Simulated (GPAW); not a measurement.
## Cu K-edge XANES of Cu (Copper, Fm-3m)

Aim: the dependence of the Cu K near-edge features of Cu (Copper, Fm-3m) on volume.

Main program and level: GPAW 26.7.0; X-ray absorption from dipole matrix elements to empty bands, plane-wave PAW LDA.

**1. Set-up**

The structure is cubic, space group Fm-3m (No. 225). Conventional cell: a = 3.615 Å, b = 3.615 Å, c = 3.615 Å, α = 90.00°, β = 90.00°, γ = 90.00°. Cu has 12 Cu at 2.56 Å nearest.

Structure file:

```cif
data_structure
_symmetry_space_group_name_H-M 'Fm-3m'
_symmetry_Int_Tables_number 225
_cell_length_a 3.6150
_cell_length_b 3.6150
_cell_length_c 3.6150
_cell_angle_alpha 90.000
_cell_angle_beta 90.000
_cell_angle_gamma 90.000
_cell_volume 47.24
loop_
_atom_site_label
_atom_site_type_symbol
_atom_site_symmetry_multiplicity
_atom_site_Wyckoff_symbol
_atom_site_fract_x
_atom_site_fract_y
_atom_site_fract_z
_atom_site_occupancy
Cu1 Cu 4 a 0.00000 0.00000 0.00000 1
```

**2. Ground state of the crystal**

The ground state comes first: it tells whether the system has a gap, which decides how the excited electron is treated.

Contents of scf.py:

```python
import numpy as np
from ase import Atoms
from ase.parallel import parprint, paropen
from gpaw import GPAW, PW, FermiDirac, Mixer, MixerDif, setup_paths
from gpaw.test import gen
setup_paths.insert(0, '.')
gen('Cu', name='nch1s', xcname='LDA', corehole=(1, 0, 0), write_xml=True)
from gpaw.mpi import world
world.barrier()

atoms = Atoms('Cu',
    cell=[[0, 1.8075, 1.8075],
     [1.8075, 0, 1.8075],
     [1.8075, 1.8075, 0]],
    scaled_positions=[[0, 0, 0]],
    pbc=True)
atoms.calc = calc = GPAW(legacy_gpaw=True, mode=PW(430, force_complex_dtype=True), xc='LDA', setups={0: 'nch1s'},
    kpts={'size': (12, 12, 12), 'gamma': True}, occupations=FermiDirac(0.05),
    charge=0, mixer=Mixer(0.1, 5, 50), maxiter=150,
    convergence={'density': 0.0001, 'eigenstates': 1e-6}, txt='scf.txt')
energy = atoms.get_potential_energy() + calc.get_reference_energy()
ef = calc.get_fermi_level()
out = dict(energy=energy, fermi=ef, forces=atoms.get_forces().tolist())
parprint(f'all-electron energy {energy:.4f} eV, Fermi level {ef:.4f} eV')
ev = np.array([[calc.get_eigenvalues(k, s) for k in range(len(calc.get_ibz_k_points()))] for s in range(calc.get_number_of_spins())])
out['homo'], out['lumo'], out['counts'] = ev[ev < ef].max(), ev[ev > ef].min(), sorted(set((ev < ef).sum((0, 2)).tolist()))
out['filled'] = (ev[:, 0] < ef).sum(1).tolist()
import json
with paropen('out.json', 'w') as f:
    json.dump(out, f)
```

Command:

```bash
$ OMP_NUM_THREADS=1 mpirun -n 4 gpaw python scf.py
```

Numbers of over 12 decimals in the logs are rounded to 6 here.

The log of the run:

```text
Input parameters:
  convergence: {density: 0.0001,
                eigenstates: 1e-06}
  kpts: {gamma: True,
         size: (12, 12, 12)}
  maxiter: 150
  mixer: {backend: pulay,
          beta: 0.1,
          method: separate,
          nmaxold: 5,
          weight: 50}
  mode: {ecut: 430.0,
         force_complex_dtype: True,
         name: pw}
  occupations: {fixmagmom: False,
                name: fermi-dirac,
                width: 0.05}
  setups: {0: nch1s}

Initialize ...

[... PAW data sets ...]

Reference energy: -44951.097053  # eV

Spin-paired calculation

[... convergence settings ...]
Symmetries present (total): 48
  [... symmetry matrices ...]

1728 k-points: 12 x 12 x 12 Monkhorst-Pack grid + [1/24,1/24,1/24]
72 k-points in the irreducible part of the Brillouin zone
       k-points in crystal coordinates                weights
   0:    -0.00000000   -0.00000000   -0.00000000          1/1728
   1:     0.08333333    0.08333333   -0.00000000          6/1728
   2:     0.08333333    0.08333333    0.08333333          8/1728
   3:     0.16666667    0.08333333    0.08333333         12/1728
   4:     0.16666667    0.16666667   -0.00000000          6/1728
   5:     0.16666667    0.16666667    0.08333333         24/1728
   6:     0.16666667    0.16666667    0.16666667          8/1728
   7:     0.25000000    0.16666667    0.08333333         24/1728
   8:     0.25000000    0.16666667    0.16666667         24/1728
   9:     0.25000000    0.25000000   -0.00000000          6/1728
          ...
  71:     0.50000000    0.50000000    0.50000000          4/1728

Wave functions: Plane wave expansion
  Cutoff energy: 430.000 eV
  Number of coefficients (min, max): 230, 259
  Pulay-stress correction: 0.000000 eV/Ang^3 (de/decut=0.000000)
  Using FFTW library
  Wavefunction extrapolation:
    Improved wavefunction reuse through dual PAW basis

Occupation numbers: Fermi-Dirac:
  width: 0.0500  # eV

Eigensolver
   Davidson(niter=2)

Densities:
  Coarse grid: 14*14*14 grid
  Fine grid: 28*28*28 grid
  Total Charge: 0.000000

Density mixing:
  Method: separate
  Backend: pulay
  Linear mixing parameter: 0.1
  old densities: 5
  Width of damping distribution: 1.1
  Damping of long wavelength oscillations: 50

[... Hamiltonian set-up ...]
Number of atoms: 1
Number of atomic orbitals: 9
Number of bands in calculation: 9
Number of valence electrons: 11
Bands to converge: occupied

... initialized

Initializing position-dependent things.

Density initialized from atomic densities
Creating initial wave functions:
  9 bands from LCAO basis set

       Cu

Atomic positions and initial magnetic moments

Positions:
   0 Cu     0.000000    0.000000    0.000000    ( 0.0000,  0.0000,  0.0000)

Unit cell:
           periodic     x           y           z      points  spacing
  1. axis:    yes    0.000000    1.807500    1.807500    14     0.1491
  2. axis:    yes    1.807500    0.000000    1.807500    14     0.1491
  3. axis:    yes    1.807500    1.807500    0.000000    14     0.1491

  Lengths:   2.556191   2.556191   2.556191
  Angles:   60.000000  60.000000  60.000000

Effective grid spacing dv^(1/3) = 0.1627

iter:   1    -5.592595
iter:   2    -4.920424   -1.69  -1.17
iter:   3    -4.592905   -1.23  -1.36
iter:   4    -4.577729   -2.94  -1.86
iter:   5    -4.564078   -3.00  -1.98
iter:   6    -4.563932   -4.33  -2.92
iter:   7    -4.568300c  -3.38  -3.08
iter:   8    -4.563827c  -3.19  -2.39
iter:   9    -4.563806c  -5.52  -3.43
iter:  10    -4.563806c  -7.00c -4.01c

Converged after 10 iterations.

Dipole moment: (-0.000000, -0.000000, -0.000000) |e|*Ang

Energy contributions relative to reference atoms: (reference = -44951.097053)

Kinetic:        -13.080664
Potential:      +10.226733
External:        +0.000000
XC:              -1.816193
Entropy (-ST):   -0.002771
Local:           +0.107704
SIC:             +0.000000
--------------------------
Free energy:     -4.565192
Extrapolated:    -4.563806

Showing only first 2 kpts
 Kpt  Band  Eigenvalues  Occupancy
  0     3      4.55018    2.00000
  0     4      5.39071    2.00000
  0     5      5.39071    2.00000
  0     6     33.01440    0.00000

  1     3      4.63382    2.00000
  1     4      5.30356    2.00000
  1     5      5.42808    2.00000
  1     6     30.43711    0.00000

Fermi level: 7.51398

No gap
No difference between direct/indirect transitions

Forces in eV/Ang:
  0 Cu   -0.00000   -0.00000    0.00000
Scalar-relativistic atomic LDA calculation for Cu (Copper, Z=29)
Core hole in 1s state (1s occupation: 2.0)
600 radial gridpoints.
|------------------------------------------------|
|------------------------------------------------|
[... the atom generator's iteration count ...]

Energy contributions:
-------------------------
Kinetic:    +1675.285700
XC:           -64.895881
Potential:  -3262.312180
-------------------------
Total:      -1651.922361

state      eigenvalue         ekin         rmax
-----------------------------------------------
1s^2.0 :  -324.467727   418.664247        0.034
2s^2.0 :   -38.956231    78.634526        0.197
2p^6.0 :   -33.679353    76.825479        0.158
3s^2.0 :    -4.193271    17.288793        0.614
3p^6.0 :    -2.647366    15.189343        0.619
3d^10.0:    -0.195673     9.285239        0.600
4s^1.0 :    -0.178486     1.169252        2.257
4p^0.0 :    -0.028757     0.396770        3.504
-----------------------------------------------
(units: Bohr and Hartree)

Generating PAW setup
Kinetic energy of the core from tauc = 1596.294566
Cutoffs:
rc(s)=2.200
rc(p)=2.200
rc(d)=2.000
rc(vbar)=1.800
rc(comp)=2.000
rc(nct)=2.200

Kinetic energy of the core states: 1581.264061
Charge: 0.0
Core electrons: 18.0
Valence electrons: 11.0
Pseudo-core charge: 0.387458
Shape function alpha=2.500
Pseudo-electron charge 4.216968
state    eigenvalue         norm
--------------------------------
4s(1) :    -0.178486     1.057125
*s    :     0.821514
4p(0) :    -0.028757     1.001617
*p    :     0.971243
3d(10):    -0.195673     0.277238
*d    :     0.804327
--------------------------------

Diagonalizing with gridspacing h=0.050

state   all-electron     PAW
-------------------------------
4s:      -0.178486    -0.178572
4p:      -0.028757    -0.028678
3d:      -0.195673    -0.196155
*f:                    0.071609
-------------------------------
all-electron energy -44955.6609 eV, Fermi level 7.5140 eV
```

Wall time 7.8 s (4 MPI ranks of Arm Neoverse V1, shared host); peak memory 0.14 GiB; 30 s of CPU time.

The mesh shows no gap, so the system is treated as a metal and the core electron is put at the Fermi level (neutral cell).

**3. Reference energy of the supercell**

The photon energy needs a difference of total energies, so the cell and mesh of the coming hole run are first run without a hole.

Edit scf.py of step 2 so:

```diff
@@ -10,10 +10,22 @@
 
-atoms = Atoms('Cu',
-    cell=[[0, 1.8075, 1.8075],
-     [1.8075, 0, 1.8075],
-     [1.8075, 1.8075, 0]],
-    scaled_positions=[[0, 0, 0]],
+atoms = Atoms('Cu13',
+    cell=[[-1.8075, 5.4225, 0],
+     [5.4225, 0, 1.8075],
+     [0, -1.8075, -5.4225]],
+    scaled_positions=[[0, 0, 0],
+     [0.38461538, 0.46153846, 0.15384615],
+     [0.15384615, 0.38461538, 0.46153846],
+     [0.46153846, 0.15384615, 0.38461538],
+     [0.76923077, 0.92307692, 0.30769231],
+     [0.23076923, 0.07692308, 0.69230769],
+     [0.53846154, 0.84615385, 0.61538462],
+     [0.07692308, 0.69230769, 0.23076923],
+     [0.84615385, 0.61538462, 0.53846154],
+     [0.69230769, 0.23076923, 0.07692308],
+     [0.30769231, 0.76923077, 0.92307692],
+     [0.61538462, 0.53846154, 0.84615385],
+     [0.92307692, 0.30769231, 0.76923077]],
     pbc=True)
 atoms.calc = calc = GPAW(legacy_gpaw=True, mode=PW(430, force_complex_dtype=True), xc='LDA', setups={0: 'nch1s'},
-    kpts={'size': (12, 12, 12), 'gamma': True}, occupations=FermiDirac(0.05),
+    kpts={'size': (5, 5, 5), 'gamma': True}, occupations=FermiDirac(0.1),
     charge=0, mixer=Mixer(0.1, 5, 50), maxiter=150,
```

The log of the run:

```text
Input parameters:
  convergence: {density: 0.0001,
                eigenstates: 1e-06}
  kpts: {gamma: True,
         size: (5, 5, 5)}
  maxiter: 150
  mixer: {backend: pulay,
          beta: 0.1,
          method: separate,
          nmaxold: 5,
          weight: 50}
  mode: {ecut: 430.0,
         force_complex_dtype: True,
         name: pw}
  occupations: {fixmagmom: False,
                name: fermi-dirac,
[...]
*s    :     0.821514
4p(0) :    -0.028757     1.001617
*p    :     0.971243
3d(10):    -0.195673     0.277238
*d    :     0.804327
--------------------------------

Diagonalizing with gridspacing h=0.050

state   all-electron     PAW
-------------------------------
4s:      -0.178486    -0.178572
4p:      -0.028757    -0.028678
3d:      -0.195673    -0.196155
*f:                    0.071609
-------------------------------
all-electron energy -584423.6552 eV, Fermi level 7.6308 eV
[key lines of the parts left out:]
Converged after 12 iterations.
Dipole moment: (-0.000000, 0.000000, -0.000000) |e|*Ang
Free energy:    -59.454696
Fermi level: 7.63076
```

It took 54 s on 4 MPI ranks; peak memory 0.28 GiB.

Reference energy: -584423.655 eV with the cores included.

[end of part 1 of 3]

[Banner, clock and machine lines of the logs are left out without a mark of their own.]

[Logs are printed without paths, hosts, clocks, repeated set-up lines and the standing remarks that a program may print on its own settings, such as how far it seeks lower states.]

[Hosts, paths, dates, database ids (printed as entryN), source tags and the programs' standing remarks are cut or masked in the printed files.]

[Lists of maxima count a maximum above −3 eV only where it reaches 4 % of the highest in the window and stands out from its surroundings by 2 % of it (1.5 % where it reaches 55 %); shoulders and weaker maxima are passed over, and of the rest the first, up to two pre-edge ones and the few strongest are named.]
